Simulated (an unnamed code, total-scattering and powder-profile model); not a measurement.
**A powder scan of TiClF**

Simulated profile: kinematic lines, pseudo-Voigt shape with a Gaussian part from the instrument and a Lorentzian part 0.9λ/(D cos θ) + 4ε tan θ from the sample; no absorption or asymmetry.

Set-up: Mo Kα1+Kα2 X-rays, λ = 0.709319 Å (Kα1); 2° to 35° in steps of 0.013°; instrument width H² = U tan²θ + V tan θ + W with U = 0.0111, V = -0.00531, W = 0.00353 deg²; strongest peak 30000 counts, Poisson noise, background 5 % of it at low angle. The phase is pure TiClF. The structure is made up (other elements in a known structure type) and was relaxed with DFT (PBEsol) in that symmetry; it need not be stable. Peaks picked from the smoothed scan:

| 2θ (°) | height | FWHM (°) |
| --- | --- | --- |
| 4.823 | 95.7 | 0.069 |
| 9.642 | 23.8 | 0.093 |
| 13.588 | 3.6 | 0.061 |
| 14.482 | 0.5 | 0.059 |
| 15.967 | 100.0 | 0.058 |
| 16.065 | 51.6 | 0.042 |
| 17.998 | 32.9 | 0.057 |
| 18.107 | 16.3 | 0.049 |
| 18.641 | 2.6 | 0.060 |
| 18.756 | 1.2 | 0.047 |
| 20.454 | 52.4 | 0.058 |
| 20.579 | 26.3 | 0.054 |
| 23.207 | 48.9 | 0.060 |
| 23.350 | 23.4 | 0.059 |
| 24.248 | 1.1 | 0.055 |
| 25.559 | 25.7 | 0.056 |
| 25.716 | 12.3 | 0.057 |
| 26.026 | 2.8 | 0.059 |
| 26.185 | 1.4 | 0.054 |
| 26.543 | 6.3 | 0.057 |
| 26.706 | 3.1 | 0.056 |
| 27.375 | 4.4 | 0.057 |
| 27.544 | 2.2 | 0.046 |
| 29.056 | 0.8 | 0.048 |
| 29.196 | 6.5 | 0.059 |
| 29.376 | 3.2 | 0.057 |
| 30.282 | 21.5 | 0.057 |
| 30.470 | 11.2 | 0.055 |
| 31.951 | 2.3 | 0.057 |
| 32.150 | 1.2 | 0.060 |
| 34.511 | 5.4 | 0.057 |
| 34.795 | 18.7 | 0.060 |

Picked widths are read at half the prominence, so those of peaks with close neighbours or at the end of the range are artefacts. Some picked peaks are Kα2 partners.

Q: What cell do the peaks give, and how far can it be trusted?

On tetragonal axes (1/d² = (h² + k²)/a² + l²/c²) the peaks free of neighbours at other d are 4.823° = 001, 9.642° = 002, 13.588° = 101, 15.967° = 102, 17.998° = 110, 18.641° = 111, 20.454° = 112, 25.559° = 200, 26.026° = 201, 26.543° = 114, 30.282° = 212, 31.951° = 106. Least squares on the picked positions gives a = 3.2066 Å, c = 8.4427 Å, r.m.s. 0.0026° in 2θ. The other picked peaks are weak, overlap or lie at the end of the range, and are left out of the fit. Where Kα1 and Kα2 aren't resolved the maximum lies above the Kα1 position, which biases the cell low.

The simulation used a = 3.2066 Å, c = 8.4431 Å in P4/nmm, with an ideal sample; 23 lines above 0.2 % of the strongest lie in the range and 32 maxima were picked. The fitted edges miss the true ones by up to 0.0004 Å.

In the true structure no condition holds for general hkl: the lattice is primitive. Further conditions: hk0: h+k=2n (conditions on zones mark glide planes, those on rows screw axes). Absences alone leave P4/n and P4/nmm; intensities must choose among them.

Cost of the run (unnamed code, cell relaxation, PBEsol, TiClF, 6 atoms, k-mesh 7×7×4, cutoff 420 eV): 26 s of wall time on 4 threads of Arm Neoverse V1, shared host.

[A formula made up here can match a known compound.]
